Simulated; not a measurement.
Entries from a set of simulations; values are calculated unless marked as measured.

```xyz
12
Lattice="4.960 0.000 0.000 2.480 4.296 0.000 0.000 0.000 25.515" Properties=species:S:1:pos:R:3 subject="Simulated STM of Al(111)-(√3×√3)R30°-Gd surface alloy" method="plane-wave DFT, PBE-D3(BJ), built-in PAW; Tersoff-Hamann images (and 1 further level or step)" program="unnamed code" settings_of_one_run="cutoff 420 eV, 18×18×1 k-mesh, smearing width 0.05 eV, collinear spin, surface Al(111)-(√3×√3)R30°-Gd surface alloy, biases (-0.05, -0.4, -1.2, 0.05, 0.4, 1.2) V, heights (2.5, 4) Å, starting moments 0 0 0 0 0 0 0 0 0 0 0 7 μB" cost="4 runs, 2.4 min in all on 4 threads of Intel Xeon Platinum 8488C (Sapphire Rapids), shared host (the runs of this entry)" notes="The run is spin-polarised, with a total moment of 7.31 μB a cell (absolute 7.47). The program’s warnings: xc potential rough in thin density. Windows of 0.1 eV or less hold few states of the mesh, so their images are sensitive to sampling. The in-plane cell was held at the value typed in, not relaxed. Spin-orbit coupling is left out, which matters for the bands of elements this heavy." work_function="2.62 eV" filled_states_sample_bias_minus_0p05_v_setpoint_the_mean_density_at_2p5_a="corrugation 0.84 Å, highest over Al" filled_states_sample_bias_minus_0p05_v_setpoint_the_mean_density_at_4_a="corrugation 0.24 Å, highest over Al" filled_states_sample_bias_minus_0p4_v_setpoint_the_mean_density_at_2p5_a="corrugation 0.078 Å, highest 1.4 Å off the nearest upper atom (Gd)" filled_states_sample_bias_minus_0p4_v_setpoint_the_mean_density_at_4_a="corrugation 0.018 Å, highest 1.3 Å off the nearest upper atom (Al)" filled_states_sample_bias_minus_1p2_v_setpoint_the_mean_density_at_2p5_a="corrugation 0.060 Å, highest 1.1 Å off the nearest upper atom (Gd)" filled_states_sample_bias_minus_1p2_v_setpoint_the_mean_density_at_4_a="corrugation 0.0047 Å, too flat to name a site" empty_states_sample_bias_plus_0p05_v_setpoint_the_mean_density_at_2p5_a="corrugation 0.15 Å, highest 1.6 Å off the nearest upper atom (Gd)" empty_states_sample_bias_plus_0p05_v_setpoint_the_mean_density_at_4_a="corrugation 0.064 Å, highest over Al" empty_states_sample_bias_plus_0p4_v_setpoint_the_mean_density_at_2p5_a="corrugation 0.47 Å, highest over Al" empty_states_sample_bias_plus_0p4_v_setpoint_the_mean_density_at_4_a="corrugation 0.30 Å, highest over Al" empty_states_sample_bias_plus_1p2_v_setpoint_the_mean_density_at_2p5_a="corrugation 0.62 Å, highest over Gd" empty_states_sample_bias_plus_1p2_v_setpoint_the_mean_density_at_4_a="corrugation 0.21 Å, highest over Gd"
Al    0.000    0.000    8.500
Al    2.480    1.432    8.500
Al    4.960    2.864    8.500
Al    1.653    2.864   10.838
Al    1.653    0.000   10.838
Al    4.134    1.432   10.838
Al    0.803    1.473   13.080
Al    3.354    2.864   13.080
Al    3.283   -0.041   13.080
Al    0.000    0.000   15.228
Al    2.480    1.432   15.228
Gd    4.960    2.864   15.984
```

[Logs are printed without paths, hosts, clocks, repeated set-up lines and the standing remarks that a program may print on its own settings, such as how far it seeks lower states.]

[Hosts, paths, dates, database ids (printed as entryN), source tags and the programs' standing remarks are cut or masked in the printed files.]
